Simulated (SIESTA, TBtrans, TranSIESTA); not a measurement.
# Sn chain with one H atom in line: electron transport, part 4 of 4

Wanted: T(E) and the current-voltage curve of Sn chain with one H atom in line. The current runs along the third cell vector; the first and last atoms are layers of the leads.

SIESTA 5.4.2, TranSIESTA 5.4.2 and TBtrans 5.4.2; PBE, numerical atomic orbitals (SZP), PseudoDojo norm-conserving files converted to PSML; Green functions with half-infinite leads (the session's first sound run).

So far, transmission at the Fermi level: step 4 (transmission at zero bias) 2.85; step 8 (bias 0.4 V) 2.82; step 10 (bias 0.6 V) 2.77; step 11 (bias 0.8 V) 2.62; step 12 (bias 1 V) 2.30.

## (14) The open system under bias, case bias reversed, bias -0.2 V

This step: PBE, numerical atomic orbitals (SZP), PseudoDojo norm-conserving files converted to PSML; open system by non-equilibrium Green functions (TranSIESTA 5.4.2).

The bias is reversed, starting again from a zero-bias density: -0.2 V.

File DEV.fdf:

```
SystemLabel DEV
NumberOfAtoms 11
NumberOfSpecies 2
%block ChemicalSpeciesLabel
  1 50 Sn
  2 1 H
%endblock ChemicalSpeciesLabel
LatticeConstant 1.0 Ang
%block LatticeVectors
  9.000000 0.000000 0.000000
  0.000000 9.000000 0.000000
  0.000000 0.000000 27.976800
%endblock LatticeVectors
AtomicCoordinatesFormat Ang
%block AtomicCoordinatesAndAtomicSpecies
  4.500000 4.500000 1.375000 1
  4.500000 4.500000 4.125000 1
  4.500000 4.500000 6.875000 1
  4.500000 4.500000 9.625000 1
  4.500000 4.500000 12.375000 1
  4.500000 4.500000 13.988400 2
  4.500000 4.500000 15.601800 1
  4.500000 4.500000 18.351800 1
  4.500000 4.500000 21.101800 1
  4.500000 4.500000 23.851800 1
  4.500000 4.500000 26.601800 1
%endblock AtomicCoordinatesAndAtomicSpecies
XC.Functional GGA
XC.Authors PBE
PAO.BasisSize SZP
PAO.EnergyShift 0.01 Ry
PAO.SplitNorm 0.15
Mesh.Cutoff 250 Ry
ElectronicTemperature 300 K
Spin non-polarized
MaxSCFIterations 120
SCF.MustConverge true
SCF.DM.Tolerance 0.002
SCF.H.Tolerance 0.03 eV
TS.SCF.DM.Tolerance 0.0001
TS.SCF.H.Tolerance 3.675e-04 Ry
SCF.Mixer.Method Pulay
SCF.Mixer.Weight 0.1
SCF.Mixer.History 4
WriteMullikenPop 1
%block kgrid.MonkhorstPack
  1 0 0 0.0
  0 1 0 0.0
  0 0 6 0.0
%endblock kgrid.MonkhorstPack
%block TS.Elecs
  Left
  Right
%endblock TS.Elecs
%block TS.Elec.Left
  HS ELEC.TSHS
  DM-init bulk
  chemical-potential Left
  semi-inf-direction -A3
  electrode-position 1
  bulk true
  Eta 0.0001 eV
  Out-of-core true
  tbt.Out-of-core false
%endblock TS.Elec.Left
%block TS.Elec.Right
  HS ELEC.TSHS
  DM-init bulk
  chemical-potential Right
  semi-inf-direction +A3
  electrode-position end -1
  bulk true
  Eta 0.0001 eV
  Out-of-core true
  tbt.Out-of-core false
%endblock TS.Elec.Right
%block TS.ChemPots
  Left
  Right
%endblock TS.ChemPots
%block TS.ChemPot.Left
  mu V/2
  contour.eq
    begin
      C-Left
      T-Left
    end
%endblock TS.ChemPot.Left
%block TS.Contour.C-Left
  part circle
  from -50.0 eV + V/2 to -10 kT + V/2
  points 25
  method g-legendre
%endblock TS.Contour.C-Left
%block TS.Contour.T-Left
  part tail
  from prev to inf
  points 10
  method g-fermi
%endblock TS.Contour.T-Left
%block TS.ChemPot.Right
  mu -V/2
  contour.eq
    begin
      C-Right
      T-Right
    end
%endblock TS.ChemPot.Right
%block TS.Contour.C-Right
  part circle
  from -50.0 eV - V/2 to -10 kT - V/2
  points 25
  method g-legendre
%endblock TS.Contour.C-Right
%block TS.Contour.T-Right
  part tail
  from prev to inf
  points 10
  method g-fermi
%endblock TS.Contour.T-Right
TS.Elecs.Neglect.Principal true
TS.Contours.Eq.Pole 2.5 eV
%block TS.Contours.nEq
  neq
%endblock TS.Contours.nEq
%block TS.Contour.nEq.neq
  part line
  from -|V|/2 - 5 kT to |V|/2 + 5 kT
  delta 0.02 eV
  method mid-rule
%endblock TS.Contour.nEq.neq
SaveElectrostaticPotential true
DM.UseSaveDM true
SolutionMethod transiesta
TS.Voltage -0.2 eV
TS.SCF.dQ.Converge false
TS.Contours.nEq.Eta 0.005 eV
```

On the command line:

```bash
$ OMP_NUM_THREADS=1 mpirun -n 2 siesta DEV.fdf > reverse.scf-0.2.out
```

What it wrote:

```text
[...]
initatomlists: Number of atoms, orbitals, and projectors:     11   144   185
siesta: k-grid: Number of k-points = 4
ts: Voltage                                         =   -0.2000 Volts
Attempting to read DM, EDM from TSDE file... Succeeded...
InitMesh: MESH = 90 x 90 x 270 = 2187000
[...]
iscf     Eharris(eV)        E_KS(eV)     FreeEng(eV)     dDmax    Ef(eV) dHmax(eV)
[...]
ts-scf:    5   -25452.244898   -25452.241749   -25452.241749  0.002336 -4.339124  0.021081
ts-q:    56.161    41.129     0.860    41.129     0.847 -0.326E-02
[...]
ts-q:    56.160    41.129     0.860    41.129     0.847 -0.365E-02
ts-scf:    8   -25452.234737   -25452.237542   -25452.237542  0.000093 -4.339124  0.004112
[...]
SCF Convergence by DM+H criterion
max |DM_out - DM_in|         :     0.0000925170
max |H_out - H_in|      (eV) :     0.0041117340
     Q(TS) - Q(dev)          :    -0.0036514112
SCF cycle converged after 8 iterations
Total charge                  [Q]  :    140.99635
Excess charge                [dQ]  : -3.65141E-03
siesta:         Total =  -21430.024177
siesta:         Fermi =      -4.339124
dhscf: Vacuum level (max, mean) =    0.144273    0.011794 eV
Job completed
```

Wall time 13 s (2 MPI ranks of Arm Neoverse V2, shared host); peak memory 0.66 GiB.

Electrostatic, mean over the points within 1.5 Å of the atoms' projections. Potential energy less that at 0 V, bias -0.2 V against z:

```csv
z (Å),"potential energy less that at 0 V, bias -0.2 V (eV)"
0,-0.100
1,-0.0939
2,-0.0880
3,-0.0827
4,-0.0782
5,-0.0759
6,-0.0788
7,-0.0875
8,-0.0708
9,-0.0224
10,-0.0104
11,-0.0187
12,-0.0256
13,-0.0217
14,-0.00832
15,0.00995
16,0.0183
17,0.0131
18,0.00269
19,0.0143
20,0.0627
21,0.0803
22,0.0736
23,0.0727
24,0.0766
25,0.0822
26,0.0883
27,0.0946
```

The open region is not held to a fixed charge; it ends 0.0037 electron under neutrality, which is small. Over a third of the bias falls in the electrode layers or within 2 Å of them; a longer scattering region was not tried.

## (15) Transmission and current under bias, case bias reversed, bias -0.2 V

This step: PBE, numerical atomic orbitals (SZP), PseudoDojo norm-conserving files converted to PSML; open system by non-equilibrium Green functions (TBtrans 5.4.2).

File TBT.fdf:

```
TS.Voltage -0.2 eV
%block TBT.k
  1 0 0 0.0
  0 1 0 0.0
  0 0 1 0.0
%endblock TBT.k
%block TBT.Contour.line
  from -2.0125 eV to 2.0125 eV
  delta 0.025 eV
  method mid-rule
%endblock TBT.Contour.line
TBT.T.Bulk true
TBT.DOS.Gf true
TBT.T.Eig 3
TBT.Elecs.Eta 0.0001 eV
TBT.DOS.A true
TBT.Current.Orb true
%include DEV.fdf
```

On the command line:

```bash
$ OMP_NUM_THREADS=1 mpirun -n 2 tbtrans TBT.fdf > reverse.tbt-0.2.out
```

What it wrote:

```text
[set-up: chosen lines alone; mixer, timer, moment and ruler lines and repeats of a warning are left out throughout]
                           *  WELCOME TO TBtrans  *
reinit: Reading from file TBT.fdf
reinit: System Label: DEV
tbt: Number of transport k-points = 1
tbt: Electronic temperature (reference)             =  300.0000 K
tbt: Voltage                                        =   -0.2000 Volts
tbt:           >> Electrodes <<
tbt: >> Left
tbt:   Chemical shift                               =   -0.100000 eV
tbt:   Electronic temperature                       =  300.000000 K
[...]
tbt:   Chemical shift                               =    0.100000 eV
tbt:   Electronic temperature                       =  300.000000 K
tbt:   Electrode self-energy imaginary Eta          =  0.1000E-03 eV
ts:              >> TBtrans contour <<
 Left principal cell is perfect!
 Right principal cell is perfect!
Region (5): [A]-device
  [ 4 -- 8 ]
  [ 1 -- 3 ]
  [ 4 -- 5 ]
  [ 9 -- 11 ]
  [ 7 -- 8 ]
Region (2): [TRI] device region
tbt: [memory] sum of electrode and sparse: 471.094 kB
tbt: Estimated file size of DEV.TBT.nc: 2.120 MB
[...]
Currents (ensure entire Fermi function window):
Left -> Right, V [V] / I [A]: -.200000     V / -.220187E-04 A
Left -> Right, V [V] / P [W]: -.200000     V / -.219702E-05 W
```

The job ended after 1.5 s (2 MPI ranks; peak memory 0.2 GiB).

One spin; bias -0.2 V. The transmission by energy, zero at the mean Fermi level:

```csv
energy (eV),transmission
-2.000,0.790
-1.900,0.812
-1.800,0.829
-1.700,0.844
-1.600,0.857
-1.500,0.868
-1.400,0.877
-1.300,0.886
-1.200,0.893
-1.100,0.900
-1.000,0.906
-0.900,0.912
-0.800,0.917
-0.700,2.80
-0.675,2.91
-0.600,2.84
-0.500,2.84
-0.400,2.85
-0.300,2.86
-0.200,2.86
-0.100,2.85
0.000,2.84
0.100,2.83
0.200,2.82
0.300,2.80
0.400,2.79
0.500,2.77
0.600,2.76
0.700,2.74
0.800,2.72
0.900,2.71
1.000,2.69
1.100,2.68
1.200,2.66
1.300,2.65
1.400,2.63
1.500,2.62
1.600,2.60
1.700,2.58
1.800,2.57
1.900,2.55
2.000,2.53
```

The current is -44.0 μA for both spins, so I/V is 2.84 G0. TBtrans prints one spin, half of that. By hand: Landauer's sum over the window from -0.1 to 0.1 eV: T at five even points is 2.85, 2.85, 2.84, 2.84, 2.83, Simpson's rule gives a mean of 2.84, and I ≈ 77.48 µS × 2.84 × -0.2 V = -44.0 μA, with sharp Fermi edges.

## (16) Transmission and current under bias, case bias reversed, bias -0.4 V

The self-consistent run for this step, of the same form as before, is left out; it ended after 9 cycles with 0.0077 electron out of balance.

Edit TBT.fdf of step 15 so:

```diff
@@ -1,2 +1,2 @@
-TS.Voltage -0.2 eV
+TS.Voltage -0.4 eV
 %block TBT.k
```

On the command line:

```bash
$ OMP_NUM_THREADS=1 mpirun -n 2 tbtrans TBT.fdf > reverse.tbt-0.4.out
```

What it wrote:

```text
[set-up: chosen lines alone; mixer, timer, moment and ruler lines and repeats of a warning are left out throughout]
                           *  WELCOME TO TBtrans  *
reinit: Reading from file TBT.fdf
reinit: System Label: DEV
tbt: Number of transport k-points = 1
tbt: Electronic temperature (reference)             =  300.0000 K
tbt: Voltage                                        =   -0.4000 Volts
tbt:           >> Electrodes <<
tbt: >> Left
tbt:   Chemical shift                               =   -0.200000 eV
tbt:   Electronic temperature                       =  300.000000 K
[...]
tbt:   Chemical shift                               =    0.200000 eV
tbt:   Electronic temperature                       =  300.000000 K
tbt:   Electrode self-energy imaginary Eta          =  0.1000E-03 eV
ts:              >> TBtrans contour <<
 Left principal cell is perfect!
 Right principal cell is perfect!
Region (5): [A]-device
  [ 4 -- 8 ]
  [ 1 -- 3 ]
  [ 4 -- 5 ]
  [ 9 -- 11 ]
  [ 7 -- 8 ]
Region (2): [TRI] device region
tbt: [memory] sum of electrode and sparse: 471.094 kB
tbt: Estimated file size of DEV.TBT.nc: 2.120 MB
[...]
Currents (ensure entire Fermi function window):
Left -> Right, V [V] / I [A]: -.400000     V / -.436867E-04 A
Left -> Right, V [V] / P [W]: -.400000     V / -.870697E-05 W
```

It took 1.5 s on 2 MPI ranks; peak memory 0.21 GiB.

One spin; bias -0.4 V. The transmission by energy, zero at the mean Fermi level:

```csv
energy (eV),transmission
-2.000,0.784
-1.800,0.827
-1.600,0.856
-1.400,0.877
-1.200,0.894
-1.000,0.907
-0.800,0.918
-0.600,2.37
-0.400,2.80
-0.200,2.84
0.000,2.82
0.200,2.79
0.400,2.77
0.600,2.75
0.800,2.73
1.000,2.70
1.200,2.67
1.400,2.63
1.600,2.60
1.800,2.57
2.000,2.53
```

The current is -87.4 μA for both spins, so I/V is 2.82 G0. TBtrans prints one spin, half of that.

## (17) Self-consistent junction under bias, case bias reversed, bias -0.6 V

This step: PBE, numerical atomic orbitals (SZP), PseudoDojo norm-conserving files converted to PSML; open system by non-equilibrium Green functions (TranSIESTA 5.4.2).

The bias moves on to -0.6 V from the last converged density.

Edit DEV.fdf of step 14 so:

```diff
@@ -134,3 +134,3 @@
 SolutionMethod transiesta
-TS.Voltage -0.2 eV
+TS.Voltage -0.6 eV
 TS.SCF.dQ.Converge false
```

On the command line:

```bash
$ OMP_NUM_THREADS=1 mpirun -n 2 siesta DEV.fdf > reverse.scf-0.6.out
```

What it wrote:

```text
[...]
initatomlists: Number of atoms, orbitals, and projectors:     11   144   185
siesta: k-grid: Number of k-points = 4
ts: Voltage                                         =   -0.6000 Volts
Attempting to read DM, EDM from TSDE file... Succeeded...
InitMesh: MESH = 90 x 90 x 270 = 2187000
[...]
iscf     Eharris(eV)        E_KS(eV)     FreeEng(eV)     dDmax    Ef(eV) dHmax(eV)
[...]
ts-scf:    8   -25451.994956   -25452.001927   -25452.001927  0.000476 -4.339124  0.009597
ts-q:    56.174    41.129     0.862    41.129     0.818 -0.165E-01
[...]
ts-q:    56.174    41.129     0.862    41.129     0.817 -0.166E-01
ts-scf:   11   -25452.005316   -25452.005550   -25452.005550  0.000099 -4.339124  0.004423
[...]
SCF Convergence by DM+H criterion
max |DM_out - DM_in|         :     0.0000994943
max |H_out - H_in|      (eV) :     0.0044225509
     Q(TS) - Q(dev)          :    -0.0166079734
SCF cycle converged after 11 iterations
Total charge                  [Q]  :    140.98339
Excess charge                [dQ]  : -1.66080E-02
siesta:         Total =  -21429.792186
siesta:         Fermi =      -4.339124
dhscf: Vacuum level (max, mean) =    0.344300   -0.003596 eV
Job completed
```

It took 16 s on 2 MPI ranks; peak memory 0.64 GiB.

Electrostatic, mean over the points within 1.5 Å of the atoms' projections. Potential energy less that at 0 V, bias -0.6 V against z:

```csv
z (Å),"potential energy less that at 0 V, bias -0.6 V (eV)"
0,-0.300
1,-0.281
2,-0.263
3,-0.248
4,-0.236
5,-0.231
6,-0.242
7,-0.269
8,-0.225
9,-0.0910
10,-0.0546
11,-0.0770
12,-0.103
13,-0.0982
14,-0.0555
15,0.0288
16,0.0698
17,0.0486
18,-0.00723
19,0.0107
20,0.144
21,0.203
22,0.194
23,0.200
24,0.218
25,0.239
26,0.261
27,0.282
```

The open region is not held to a fixed charge; it ends 0.017 electron under neutrality, which is small. Over a third of the bias falls in the electrode layers or within 2 Å of them; a longer scattering region was not tried.

## (18) Transmission and current under bias, case bias reversed, bias -0.6 V

This step: PBE, numerical atomic orbitals (SZP), PseudoDojo norm-conserving files converted to PSML; open system by non-equilibrium Green functions (TBtrans 5.4.2).

Edit TBT.fdf of step 16 so:

```diff
@@ -1,2 +1,2 @@
-TS.Voltage -0.4 eV
+TS.Voltage -0.6 eV
 %block TBT.k
```

On the command line:

```bash
$ OMP_NUM_THREADS=1 mpirun -n 2 tbtrans TBT.fdf > reverse.tbt-0.6.out
```

What it wrote:

```text
[set-up: chosen lines alone; mixer, timer, moment and ruler lines and repeats of a warning are left out throughout]
                           *  WELCOME TO TBtrans  *
reinit: Reading from file TBT.fdf
reinit: System Label: DEV
tbt: Number of transport k-points = 1
tbt: Electronic temperature (reference)             =  300.0000 K
tbt: Voltage                                        =   -0.6000 Volts
tbt:           >> Electrodes <<
tbt: >> Left
tbt:   Chemical shift                               =   -0.300000 eV
tbt:   Electronic temperature                       =  300.000000 K
[...]
tbt:   Chemical shift                               =    0.300000 eV
tbt:   Electronic temperature                       =  300.000000 K
tbt:   Electrode self-energy imaginary Eta          =  0.1000E-03 eV
ts:              >> TBtrans contour <<
 Left principal cell is perfect!
 Right principal cell is perfect!
Region (5): [A]-device
  [ 4 -- 8 ]
  [ 1 -- 3 ]
  [ 4 -- 5 ]
  [ 9 -- 11 ]
  [ 7 -- 8 ]
Region (2): [TRI] device region
tbt: [memory] sum of electrode and sparse: 471.094 kB
tbt: Estimated file size of DEV.TBT.nc: 2.120 MB
[...]
Currents (ensure entire Fermi function window):
Left -> Right, V [V] / I [A]: -.600000     V / -.642913E-04 A
Left -> Right, V [V] / P [W]: -.600000     V / -.192146E-04 W
```

Wall time 1.5 s (2 MPI ranks); peak memory 0.21 GiB.

One spin; bias -0.6 V. The transmission by energy, zero at the mean Fermi level:

```csv
energy (eV),transmission
-2.000,0.773
-1.900,0.801
-1.800,0.823
-1.700,0.840
-1.600,0.855
-1.500,0.867
-1.400,0.878
-1.300,0.887
-1.200,0.895
-1.100,0.902
-1.000,0.908
-0.900,0.914
-0.800,0.919
-0.700,0.924
-0.600,0.931
-0.500,1.95
-0.400,2.68
-0.300,2.77
-0.200,2.79
-0.100,2.79
0.000,2.77
0.100,2.75
0.200,2.74
0.300,2.74
0.400,2.73
0.500,2.73
0.600,2.74
0.700,2.73
0.800,2.73
0.900,2.72
1.000,2.71
1.100,2.70
1.200,2.68
1.300,2.66
1.400,2.64
1.500,2.62
1.600,2.60
1.700,2.58
1.800,2.56
1.900,2.55
2.000,2.53
```

The current is -129 μA for both spins, so I/V is 2.77 G0. TBtrans prints one spin, half of that.

## (19) The series together

The series side by side:

```csv
bias (V),"current (A, both spins)"
-0.6,-1.29e-4
-0.4,-8.74e-5
-0.2,-4.40e-5
0.2,4.40e-5
0.4,8.74e-5
0.6,1.29e-4
0.8,1.60e-4
1,1.61e-4
```

The runs together. The transmission by energy, zero at the mean Fermi level:

```csv
energy (eV),-0.6,-0.4 = 0.4,0.2,0.8,1
-2.000,0.773,0.784,0.790,0.754,0.730
-1.800,0.823,0.827,0.829,0.817,0.816
-1.600,0.855,0.856,0.857,0.854,0.861
-1.400,0.878,0.877,0.877,0.880,0.889
-1.200,0.895,0.894,0.893,0.898,0.908
-1.000,0.908,0.907,0.906,0.912,0.923
-0.800,0.919,0.918,0.917,0.923,0.933
-0.675,0.926,0.925,2.91,0.929,0.939
-0.600,0.931,2.37,2.84,0.933,0.942
-0.400,2.68,2.80,2.85,1.81,0.949
-0.200,2.79,2.84,2.86,2.63,2.07
0.000,2.77,2.82,2.84,2.62,2.30
0.200,2.74,2.79,2.82,2.63,2.46
0.400,2.73,2.77,2.79,2.68,2.63
0.600,2.74,2.75,2.76,2.73,2.76
0.800,2.73,2.73,2.72,2.76,2.83
0.875,2.73,2.72,2.71,2.76,2.84
1.000,2.71,2.70,2.69,2.75,2.83
1.200,2.68,2.67,2.66,2.72,2.77
1.400,2.64,2.63,2.63,2.67,2.69
1.600,2.60,2.60,2.60,2.62,2.60
1.800,2.56,2.57,2.57,2.57,2.52
2.000,2.53,2.53,2.53,2.52,2.44
```

## (20) Current against voltage, case bias reversed

This step: PBE, numerical atomic orbitals (SZP), PseudoDojo norm-conserving files converted to PSML; open system by non-equilibrium Green functions (SIESTA post-processed).

Current through one cell, both spins against bias:

```csv
bias (V),self-consistent (μA),from the zero-bias transmission (μA)
0.000,0,0
-0.200,-44.0,-44.1
-0.400,-87.4,-88.2
-0.600,-129,-132
```

## (21) The electrode run with other settings

This step: PBE, numerical atomic orbitals (SZP), PseudoDojo norm-conserving files converted to PSML; periodic bulk run (SIESTA 5.4.2).

System of this step: principal layer of the lead. The cell holds 3 atoms: 3 Sn. Its edges and angles: a = 9.000 Å, b = 9.000 Å, c = 8.250 Å, α = 90.0°, β = 90.0°, γ = 90.0°. Vacuum lies along a and b. The structure's axis is c.

File ELEC.fdf:

```
SystemLabel ELEC
NumberOfAtoms 3
NumberOfSpecies 2
%block ChemicalSpeciesLabel
  1 50 Sn
  2 1 H
%endblock ChemicalSpeciesLabel
LatticeConstant 1.0 Ang
%block LatticeVectors
  9.000000 0.000000 0.000000
  0.000000 9.000000 0.000000
  0.000000 0.000000 8.250000
%endblock LatticeVectors
AtomicCoordinatesFormat Ang
%block AtomicCoordinatesAndAtomicSpecies
  4.500000 4.500000 1.375000 1
  4.500000 4.500000 4.125000 1
  4.500000 4.500000 6.875000 1
%endblock AtomicCoordinatesAndAtomicSpecies
XC.Functional GGA
XC.Authors PBE
PAO.BasisSize SZP
PAO.EnergyShift 0.01 Ry
PAO.SplitNorm 0.15
Mesh.Cutoff 250 Ry
ElectronicTemperature 300 K
Spin non-polarized
MaxSCFIterations 75
SCF.MustConverge true
SCF.DM.Tolerance 0.0001
SCF.H.Tolerance 0.001 eV
SCF.Mixer.Method Pulay
SCF.Mixer.Weight 0.1
SCF.Mixer.History 10
WriteMullikenPop 1
%block kgrid.MonkhorstPack
  1 0 0 0.0
  0 1 0 0.0
  0 0 38 0.0
%endblock kgrid.MonkhorstPack
Diag.ParallelOverK true
TS.HS.Save true
TS.DE.Save true
```

On the command line:

```bash
$ OMP_NUM_THREADS=1 mpirun -n 2 siesta ELEC.fdf > main.v0.lead.out
```

What it wrote:

```text
[citations, the echo of the input, basis dumps, timers and the abort block are left out]
Parallelisations: MPI
NetCDF support
NetCDF-4 support
Lua support
DFT-D3 support

Runtime information:

                           ***********************
                           *  WELCOME TO SIESTA  *
                           ***********************

 NOTE: Siesta V5 introduces some new defaults for basis-set generation
 NOTE: which might lead to slightly different numerical results.
 NOTE: Please see the manual for full details and compatibility measures.

reinit: Reading from file ELEC.fdf

reinit: -----------------------------------------------------------------------
reinit: System Name:
reinit: -----------------------------------------------------------------------
reinit: System Label: ELEC
reinit: -----------------------------------------------------------------------

initatom: Reading input for the pseudopotentials and atomic orbitals ----------
Species number:   1 Atomic number:   50 Label: Sn
Species number:   2 Atomic number:    1 Label: H

Ground state valence configuration (from tables):   5s02  5p02  5d00  4f00
Ground state valence configuration (from tables):   1s01  2p00  3d00  4f00

---- Processing specs for species: Sn
pseudo_read: ERROR: Pseudopotential file not found: Sn.{vps,psf,psml}

Stopping Program from Node:    0
Stopping Program from Node:    0
```

The job ended after 0.51 s (2 MPI ranks; peak memory 0.21 GiB).

The program refused the input before any cycle.

The fault put into the input: a pseudopotential set that isn't there (pseudo = "dojo-sr-scan-0.4").

The files named were not found; the set has to be one that is installed.

## (22) Summary of results

```yaml
conductance_first_run: 2.85 G₀
current_at_1_v_first_run: 161 μA
current_at_minus_0p6_v_bias_reversed: -129 μA
```

In words: The junction conducts 2.85 G0 at zero bias and carries 161 μA at 1 V. At ±0.6 V the two polarities carry the same current, as the symmetry of the junction demands. The junction passes 95 % of what the lead's channels allow, close to ballistic. At 1 V the self-consistent current is 0.73 times what the zero-bias transmission gives. The geometry stands as built, unrelaxed; at zero bias the first case bears forces up to 3.8 eV/Å on atoms away from the electrode layers. The leads are evenly spaced chains of single atoms, an idealisation: real ones can dimerise or buckle, and some carry moments. Of the session's 25 records, 6 are not shown: repeated electrode runs and relaxations, cycles of the same form as earlier ones, some side tests of settings, or summaries that rest on unsound runs.

[Logs are printed without paths, hosts, clocks, repeated set-up lines and the standing remarks that a program may print on its own settings, such as how far it seeks lower states.]

[Hosts, paths, dates, database ids (printed as entryN), source tags and the programs' standing remarks are cut or masked in the printed files.]

[The hand estimate by Mott's formula is printed only where it lies within 25 % of the full integral.]
